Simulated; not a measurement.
# TiC/GaN/TaC: conductance against the thickness of the layer, part 4 of 7

Wanted: T(E), the conductance and its decay constant for TiC/GaN/TaC. The lower electrode is TiC rock salt(111), the upper one TaC rock salt(111); the barrier is GaN wurtzite(0001) (whole bilayers). In the first transport cell, after relaxation, the nearest pair of electrode and barrier is C–N at 3.14 Å, at a slant, too long for a bond, at the lower face and C–Ga at 2.52 Å, at a slant, at the upper one. A gap without bonds adds to the barrier. All share a net of side 3.062 Å, which strains the lower electrode by +0.0 %, the upper one by -3.3 % and the barrier by -4.9 %, against typed lattice constants near PBE's. The first steps treat the bulk electrodes alone.

PBE DFT, plane waves, PAW files (the session's first sound run).

So far, transmission at the Fermi level (a spin, zone mean): step 5 (T(E) of the junction) 0.0404. Also channels of the lower lead: step 5 0.333.

**6. Conductance, atomic planes in the barrier 4, gap between the electrodes 7.79 Å**

Level of this step: PBE DFT, plane waves, PAW files; ballistic transmission by layer matching between semi-infinite leads.

System of this step: TiC/GaN/TaC. The cell holds 34 atoms: 16 C, 7 Ti, 2 N, 2 Ga and 7 Ta. Its edges and angles: a = 3.062 Å, b = 3.062 Å, c = 57.245 Å, α = 90.0°, β = 90.0°, γ = 120.0°. Regions: left electrode, 15 atoms (8 C and 7 Ti); barrier, 4 atoms (2 N and 2 Ga); right electrode, 15 atoms (8 C and 7 Ta). Vacuum lies along c.

The conductance needs T(E) within ten thermal energies of the Fermi level, on steps under 1.5 kT, and a finer mesh (30×30), since the current can rest on few wavevectors.

The input, input.yaml:

```yaml
crystal:
  lattice:
    - [3.062, 0.0, 0.0]
    - [-1.531, 2.6517697864, 0.0]
    - [0.0, 0.0, 57.2451217212]
  atoms:
    - { symbol: C, position: [0.66666667, 0.33333333, 0.1222811619] }
    - { symbol: Ti, position: [0.0, 0.0, 0.1441406594] }
    - { symbol: C, position: [0.33333333, 0.66666667, 0.1660001568] }
    - { symbol: Ti, position: [0.66666667, 0.33333333, 0.1878596543] }
    - { symbol: C, position: [0.0, 0.0, 0.2097191517] }
    - { symbol: Ti, position: [0.33333333, 0.66666667, 0.2315786491] }
    - { symbol: C, position: [0.66666667, 0.33333333, 0.2534381466] }
    - { symbol: Ti, position: [0.0, 0.0, 0.275297644] }
    - { symbol: C, position: [0.33333333, 0.66666667, 0.2971571414] }
    - { symbol: Ti, position: [0.66666667, 0.33333333, 0.3190166389] }
    - { symbol: C, position: [0.0, 0.0, 0.3408761363] }
    - { symbol: Ti, position: [0.33333333, 0.66666667, 0.3627356337] }
    - { symbol: C, position: [0.66666667, 0.33333333, 0.3845951312] }
    - { symbol: Ti, position: [0.0, 0.0, 0.4064546286] }
    - { symbol: C, position: [0.33333333, 0.66666667, 0.4212019526] }
    - { symbol: "N", position: [0.66666667, 0.33333333, 0.466547195] }
    - { symbol: Ga, position: [0.0, 0.0, 0.4764027444] }
    - { symbol: "N", position: [0.0, 0.0, 0.5120069637] }
    - { symbol: Ga, position: [0.66666667, 0.33333333, 0.525869369] }
    - { symbol: C, position: [0.0, 0.0, 0.5573024087] }
    - { symbol: Ta, position: [0.33333333, 0.66666667, 0.5771581057] }
    - { symbol: C, position: [0.66666667, 0.33333333, 0.600278162] }
    - { symbol: Ta, position: [0.0, 0.0, 0.6233982183] }
    - { symbol: C, position: [0.33333333, 0.66666667, 0.6465182747] }
    - { symbol: Ta, position: [0.66666667, 0.33333333, 0.669638331] }
    - { symbol: C, position: [0.0, 0.0, 0.6927583873] }
    - { symbol: Ta, position: [0.33333333, 0.66666667, 0.7158784437] }
    - { symbol: C, position: [0.66666667, 0.33333333, 0.7389985] }
    - { symbol: Ta, position: [0.0, 0.0, 0.7621185564] }
    - { symbol: C, position: [0.33333333, 0.66666667, 0.7852386127] }
    - { symbol: Ta, position: [0.66666667, 0.33333333, 0.808358669] }
    - { symbol: C, position: [0.0, 0.0, 0.8314787254] }
    - { symbol: Ta, position: [0.33333333, 0.66666667, 0.8545987817] }
    - { symbol: C, position: [0.66666667, 0.33333333, 0.8777188381] }
kpoints:
  mp_grid: { grid: [12, 12, 1] }
scf:
  occupations: { method: fermi_dirac, width: 0.1 }
  max_iter: 150
hamiltonian:
  xc: pbe
output:
  transmission:
    kmesh: [30, 30]
    e_range: [-0.26, 0.27]
    de: 0.0375
    leads: [[6, 8], [26, 28]]
```

Started as:

```
> dft run input.yaml --threads 4 --pin off --max-ram 12288MiB --backend cpu --events-out ev --progress --plain --runs-dir out
```

Numbers of over 12 decimals in the logs are rounded to 6 here.

Output:

```text
[...]
Crystal: 34 atoms, lattice volume = 464.814 Å³
Basis set: ecut = 420 eV, 9047 PW (Γ)
Bands: 172, of which v1, the nominal top of the filled ones, is band 138 counted from 1 (137 counted from 0)
Symmetry: 6 space group operations
[...]
k-points: 19 of 144 (time reversal used)
[...]
SCF iter   1: F=—  HF=-99377.977368 eV  |F-HF|=—  |Δ(HF+E_count)|=         —  Δρ=1.81e-2  dr2=2.56e2  ethr=1.77e-3  ⟨swp⟩=6.7  Hψ=14478  notcnv=0  defer=18
[...]
SCF iter  11: F=-99377.341294 eV  HF=-99377.341294 eV  |F-HF|=4.82e-8  |Δ(HF+E_count)|=  2.47e-10  Δρ=3.19e-6  dr2=7.60e-8  ethr=3.64e-11  ⟨swp⟩=13.6  Hψ=10282  notcnv=0
SCF 1 converged in 11 iterations: F = -99377.341294 eV  dr2 = 7.60e-8
[...]
transmission: 386 of 3822 steps passed
transmission: 772 of 3822 steps passed
[...]
transmission: 3822 of 3822 steps passed
SCF converged after 11 iterations
Free energy (F): -99377.341294 eV
[...]
Internal energy: -99376.842657 eV  (E = F + TS)
E sigma→0 (E₀):  -99377.091976 eV
Entropy (-TS):   -0.498638 eV (-14.666 meV/atom)
Fermi energy:    10.683287 eV
[...]
--- Band table (eV; the first three rows and the last of 19) ---
  k-point 0: bands = [... 134 lower, 10.9462, 10.9462, 11.0758, 11.0758, 11.1590, 11.1590, 11.2078, 11.2078, ... 30 higher]
  k-point 1: bands = [... 134 lower, 10.7538, 10.8284, 11.0178, 11.0521, 11.1221, 11.1871, 11.2142, 11.2720, ... 30 higher]
  k-point 2: bands = [... 134 lower, 10.5059, 10.6171, 10.6256, 10.6468, 10.7854, 10.9389, 11.1215, 11.2021, ... 30 higher]
  k-point 18: bands = [... 134 lower, 10.3271, 10.4423, 10.4717, 11.0370, 11.7723, 11.7831, 11.7907, 12.1996, ... 30 higher]
--- Transmission ---
  basis      : 73 plane waves across, 42 finite elements along
  points     : 91, standing for a mesh of 30 x 30
  filling    : by the input's occupations and mesh, since the crystals that have channels conduct as metals do. If one of these is a semiconductor, that mesh has misplaced its level
[...]
crystal 0  : Ti1C1, at the sites [6, 8], period 2.5027 Å, over 17.52 Å; its Hamiltonian steps by up to 23.6 meV
[...]
filled         : 29.9 meV over the level at which it is neutral
    channels       : 3.600000e-1 a spin
    conductance    : 3.3822e14 S/m² at 300 K; may be off by some 0.0 % by where its bands' edges are placed, 9.0 % from the k-mesh, 3.6 % from the distance to neutral
    slowest decay  : 0.0435 /Å at (0.4000, 0.0667)
[...]
filled         : 8.2 meV under the level at which it is neutral
    channels       : 1.200000e0 a spin
[...]
slowest decay  : 0.1788 /Å at (0.3333, 0.3000)
  junction   : crystal 0 to crystal 1, 15.66 to 40.85 Å
    transmission   : 1.355166e-1 a spin
    conductance    : 1.2630e14 S/m² at 300 K (1.4432e14 on every other point, 1.2644e14 on every other energy)
    error estimate : 0.1 % from the energy spacing and 0.3 % from band edges of the leads and from resonances (wavevectors taken as independent; lower de), 16.1 % from the k-mesh, 61.5 % from the steps of its leads' Hamiltonians or their offsets (lay more layers), 3.5 % from the distance to neutral
    resistance     : 6.0007e-3 Ω µm² beyond half of each lead's own
```

Wall time 2.6 min (4 threads of Arm Neoverse V1, shared host); peak memory 2.6 GiB; 9.7 min of CPU time.

Numbers from this step:

```
free energy                                         : -99377.3413 eV
Fermi energy                                        : 10.68 eV
transmission at the Fermi level (a spin, zone mean) : 0.1355
channels of the lower lead                          : 0.36
channels of the upper lead                          : 1.2
potential step in the lower lead                    : 23.6 meV
ballistic conductance of the lower lead             : 3.38e14 S/m²
potential step in the upper lead                    : 13 meV
ballistic conductance of the upper lead             : 1.14e15 S/m²
junction conductance                                : 1.26e14 S/m²
error estimates by source, in the log's order       : 0.1, 0.3, 16.1, 61.5, 3.5 %
resistance-area product beyond the leads            : 0.006001 Ω um²
```

One spin. Transmission, zone mean against energy, zero at the Fermi level:

```
energy (eV)  transmission, zone mean
     -0.260                   0.0980
     -0.223                   0.0944
     -0.185                    0.101
     -0.147                    0.101
     -0.110                    0.103
     -0.072                    0.107
     -0.035                    0.139
      0.003                    0.136
      0.040                    0.133
      0.077                    0.123
      0.115                    0.117
      0.152                    0.101
      0.190                   0.0922
      0.228                   0.0820
      0.265                   0.0772
```

One spin. Table of open channels, zone mean by energy, zero at the Fermi level:

```
energy (eV)  lower lead  upper lead
     -0.260       0.333        1.08
     -0.223       0.347         1.1
     -0.185       0.327        1.12
     -0.147       0.313        1.13
     -0.110       0.327        1.15
     -0.072        0.31        1.17
     -0.035       0.347        1.19
      0.003        0.36         1.2
      0.040        0.36         1.2
      0.077       0.387        1.22
      0.115        0.42        1.21
      0.152       0.413        1.23
      0.190       0.413        1.25
      0.228        0.48        1.23
      0.265         0.5        1.23
```

Transmission over k1 and k2. At 0.0025 eV from the Fermi level.

Ten even steps from '0' (0.000) to '9' (0.925), each cell a mean:
```
021000000000000200000000000000
001124000000051200000000000000
001314700000092121000000000000
000654790000067439000000000000
000038896000009889000000000000
000001188500006891000000000000
000000003410000530000000000000
000000000010000100000000000000
000112000000343300000002110000
001668443000444541000349862000
122214898420345554202699731222
000024797400034554400047774400
000004440000001444300000044400
000000000000000000000000000000
000000000000002400002220000000
000000000000008830000686000000
000000000000089990000089881000
000000000000095684000009756300
000000000000032139000003821400
000000000000000227000000062210
000000000000000200000000000011
100000000000000200000000000000
```
Columns: k1 (b1) from -0.5 to 0.467; rows upwards: k2 (b2) from -0.5 to 0.467.

G = 1.3e14 S/m² (1/G = 0.00792 Ω µm²). The largest error estimate is 62 %, from the leads' potential steps. In the worse lead the potential repeats within 24 meV, which the program lets pass, though it still puts 62 % of error on the junction's conductance through them. By hand, Landauer's formula with T at one energy: G = (e²/h) ΣT / A = 3.874e-5 S × 0.271 / 8.120 Å² = 1.3e14 S/m², with T summed over both spins. The printed value averages T over the Fermi window and is 0.98 times this.

**7. Conductance on a fine mesh, 38 atoms**

System of this step: TiC/GaN/TaC. The cell holds 38 atoms: 16 C, 7 Ti, 4 N, 4 Ga and 7 Ta. Its edges and angles: a = 3.062 Å, b = 3.062 Å, c = 62.603 Å, α = 90.0°, β = 90.0°, γ = 120.0°. Regions: left electrode, 15 atoms (8 C and 7 Ti); barrier, 8 atoms (4 N and 4 Ga); right electrode, 15 atoms (8 C and 7 Ta). Vacuum lies along c.

Barrier layers are added or taken out in the middle, and the relaxed faces stay.

The input, input.yaml:

```yaml
crystal:
  lattice:
    - [3.062, 0.0, 0.0]
    - [-1.531, 2.6517697864, 0.0]
    - [0.0, 0.0, 62.6029908949]
  atoms:
    - { symbol: C, position: [0.66666667, 0.33333333, 0.1118157439] }
    - { symbol: Ti, position: [0.0, 0.0, 0.131804399] }
    - { symbol: C, position: [0.33333333, 0.66666667, 0.1517930541] }
    - { symbol: Ti, position: [0.66666667, 0.33333333, 0.1717817092] }
    - { symbol: C, position: [0.0, 0.0, 0.1917703642] }
    - { symbol: Ti, position: [0.33333333, 0.66666667, 0.2117590193] }
    - { symbol: C, position: [0.66666667, 0.33333333, 0.2317476744] }
    - { symbol: Ti, position: [0.0, 0.0, 0.2517363294] }
    - { symbol: C, position: [0.33333333, 0.66666667, 0.2717249845] }
    - { symbol: Ti, position: [0.66666667, 0.33333333, 0.2917136396] }
    - { symbol: C, position: [0.0, 0.0, 0.3117022947] }
    - { symbol: Ti, position: [0.33333333, 0.66666667, 0.3316909497] }
    - { symbol: C, position: [0.66666667, 0.33333333, 0.3516796048] }
    - { symbol: Ti, position: [0.0, 0.0, 0.3716682599] }
    - { symbol: C, position: [0.33333333, 0.66666667, 0.385153436] }
    - { symbol: "N", position: [0.66666667, 0.33333333, 0.4266178114] }
    - { symbol: Ga, position: [0.0, 0.0, 0.4356298749] }
    - { symbol: "N", position: [0.0, 0.0, 0.4681869115] }
    - { symbol: Ga, position: [0.66666667, 0.33333333, 0.4792180489] }
    - { symbol: "N", position: [0.66666667, 0.33333333, 0.5109147157] }
    - { symbol: Ga, position: [0.0, 0.0, 0.52223399] }
    - { symbol: "N", position: [0.0, 0.0, 0.5537717869] }
    - { symbol: Ga, position: [0.66666667, 0.33333333, 0.56644778] }
    - { symbol: C, position: [0.0, 0.0, 0.5951906269] }
    - { symbol: Ta, position: [0.33333333, 0.66666667, 0.6133469765] }
    - { symbol: C, position: [0.66666667, 0.33333333, 0.6344883057] }
    - { symbol: Ta, position: [0.0, 0.0, 0.6556296349] }
    - { symbol: C, position: [0.33333333, 0.66666667, 0.6767709641] }
    - { symbol: Ta, position: [0.66666667, 0.33333333, 0.6979122933] }
    - { symbol: C, position: [0.0, 0.0, 0.7190536225] }
    - { symbol: Ta, position: [0.33333333, 0.66666667, 0.7401949517] }
    - { symbol: C, position: [0.66666667, 0.33333333, 0.7613362809] }
    - { symbol: Ta, position: [0.0, 0.0, 0.7824776101] }
    - { symbol: C, position: [0.33333333, 0.66666667, 0.8036189393] }
    - { symbol: Ta, position: [0.66666667, 0.33333333, 0.8247602685] }
    - { symbol: C, position: [0.0, 0.0, 0.8459015977] }
    - { symbol: Ta, position: [0.33333333, 0.66666667, 0.8670429269] }
    - { symbol: C, position: [0.66666667, 0.33333333, 0.8881842561] }
kpoints:
  mp_grid: { grid: [12, 12, 1] }
scf:
  occupations: { method: fermi_dirac, width: 0.1 }
  max_iter: 150
hamiltonian:
  xc: pbe
output:
  transmission:
    kmesh: [30, 30]
    e_range: [-0.26, 0.27]
    de: 0.0375
    leads: [[6, 8], [30, 32]]
```

Output:

```text
[...]
Crystal: 38 atoms, lattice volume = 508.319 Å³
Basis set: ecut = 420 eV, 9857 PW (Γ)
Bands: 194, of which v1, the nominal top of the filled ones, is band 156 counted from 1 (155 counted from 0)
Symmetry: 6 space group operations
[...]
k-points: 19 of 144 (time reversal used)
[...]
SCF iter   1: F=—  HF=-107713.324907 eV  |F-HF|=—  |Δ(HF+E_count)|=         —  Δρ=1.59e-2  dr2=2.39e2  ethr=1.77e-3  ⟨swp⟩=7.0  Hψ=16840  notcnv=0  defer=52
[...]
SCF iter  12: F=-107712.734049 eV  HF=-107712.734049 eV  |F-HF|=2.05e-8  |Δ(HF+E_count)|=   1.48e-8  Δρ=1.49e-6  dr2=2.66e-8  ethr=3.22e-11  ⟨swp⟩=12.5  Hψ=10627  notcnv=0
SCF 1 converged in 12 iterations: F = -107712.734049 eV  dr2 = 2.66e-8
[...]
transmission: 449 of 4459 steps passed
transmission: 898 of 4459 steps passed
[...]
transmission: 4459 of 4459 steps passed
SCF converged after 12 iterations
Free energy (F): -107712.734049 eV
[...]
Internal energy: -107712.220353 eV  (E = F + TS)
E sigma→0 (E₀):  -107712.477201 eV
Entropy (-TS):   -0.513696 eV (-13.518 meV/atom)
Fermi energy:    10.685896 eV
[...]
--- Band table (eV; the first three rows and the last of 19) ---
  k-point 0: bands = [... 152 lower, 11.0170, 11.0170, 11.0748, 11.0748, 11.1625, 11.1625, 11.2078, 11.2097, ... 34 higher]
  k-point 1: bands = [... 152 lower, 10.7967, 10.9006, 11.0212, 11.0214, 11.1170, 11.1522, 11.2178, 11.2732, ... 34 higher]
  k-point 2: bands = [... 152 lower, 10.5679, 10.6220, 10.6250, 10.6449, 10.8170, 10.9421, 11.1374, 11.2039, ... 34 higher]
  k-point 18: bands = [... 152 lower, 10.4355, 10.4451, 10.4541, 11.0353, 11.7738, 11.7853, 11.7936, 12.2000, ... 34 higher]
--- Transmission ---
  basis      : 73 plane waves across, 49 finite elements along
  points     : 91, standing for a mesh of 30 x 30
[...]
filled         : 26.9 meV over the level at which it is neutral
    channels       : 3.600000e-1 a spin
[...]
slowest decay  : 0.0141 /Å at (0.2333, 0.0667)
[...]
filled         : 10.3 meV under the level at which it is neutral
    channels       : 1.206667e0 a spin
[...]
slowest decay  : 0.1794 /Å at (0.3333, 0.3000)
  junction   : crystal 0 to crystal 1, 15.86 to 46.21 Å
    transmission   : 3.511471e-2 a spin
[...]
resistance     : 2.4955e-2 Ω µm² beyond half of each lead's own
```

Run time: 3.3 min. Hardware: 4 threads; peak memory 3 GiB; 12 min of CPU time.

This step gave:

```yaml
free_energy: -107712.7340 eV
fermi_energy: 10.69 eV
transmission_at_the_fermi_level_a_spin_zone_mean: 0.03511
channels_of_the_upper_lead: 1.207
potential_step_in_the_lower_lead: 24.1 meV
ballistic_conductance_of_the_lower_lead: 3.37e14 S/m²
potential_step_in_the_upper_lead: 14.8 meV
junction_conductance: 3.72e13 S/m²
error_estimates_by_source_in_the_log_s_order: 0.9, 3.7, 29.4, 43.6, 8.8 %
resistance_area_product_beyond_the_leads: 0.02496 Ω um²
```

One spin. The transmission, zone mean by energy, zero at the Fermi level:

```
energy (eV)  transmission, zone mean
     -0.260                   0.0310
     -0.223                   0.0258
     -0.185                   0.0425
     -0.147                   0.0421
     -0.110                   0.0470
     -0.072                   0.0494
     -0.035                   0.0477
      0.003                   0.0351
      0.040                   0.0385
      0.077                   0.0312
      0.115                   0.0229
      0.152                   0.0190
      0.190                   0.0183
      0.228                   0.0143
      0.265                   0.0113
```

One spin. Table of open channels, zone mean by energy, zero at the Fermi level:

```
energy (eV)  lower lead  upper lead
     -0.260       0.333        1.08
     -0.223       0.347         1.1
     -0.185       0.327        1.12
     -0.147       0.313        1.13
     -0.110       0.313        1.12
     -0.072       0.307        1.17
     -0.035       0.347        1.19
      0.003        0.36        1.21
      0.040        0.36         1.2
      0.077       0.387        1.21
      0.115        0.42        1.21
      0.152       0.413        1.23
      0.190       0.413        1.25
      0.228       0.453        1.23
      0.265       0.487        1.23
```

Transmission over k1 and k2. At 0.0025 eV from the Fermi level.

Ten even steps from '0' (0.000) to '9' (0.884), each cell a mean:
```
000000000000000000000000000000
000000000000000000000000000000
000000000000000000000000000000
000000000000000000000000000000
000000010000001000000000000000
000000011100000110000000000000
000000000100000100000000000000
000000000000000000000000000000
000000000000646610000000000000
000000000000569572000000000000
000000011110749893501111000000
000000000000039798500000000000
000000000000002574600000000000
000000000000000111100000000000
000000000000000100001000000000
000000000000001100000110000000
000000000000000110000011000000
000000000000000000000000000000
000000000000000000000000000000
000000000000000000000000000000
000000000000000000000000000000
000000000000000000000000000000
```
Columns: k1 (b1) from -0.5 to 0.467; rows upwards: k2 (b2) from -0.5 to 0.467.

G = 3.7e13 S/m² (1/G = 0.0269 Ω µm²), 0.29 times the step before of this kind. The largest error estimate is 44 %, from the leads' potential steps. In the worse lead the potential repeats within 24.1 meV, which the program lets pass, though it still puts 44 % of error on the junction's conductance through them.

(Continued in part 5 of 7.)

[Logs are printed without paths, hosts, clocks, repeated set-up lines and the standing remarks that a program may print on its own settings, such as how far it seeks lower states.]

[Hosts, paths, dates, database ids (printed as entryN), source tags and the programs' standing remarks are cut or masked in the printed files.]
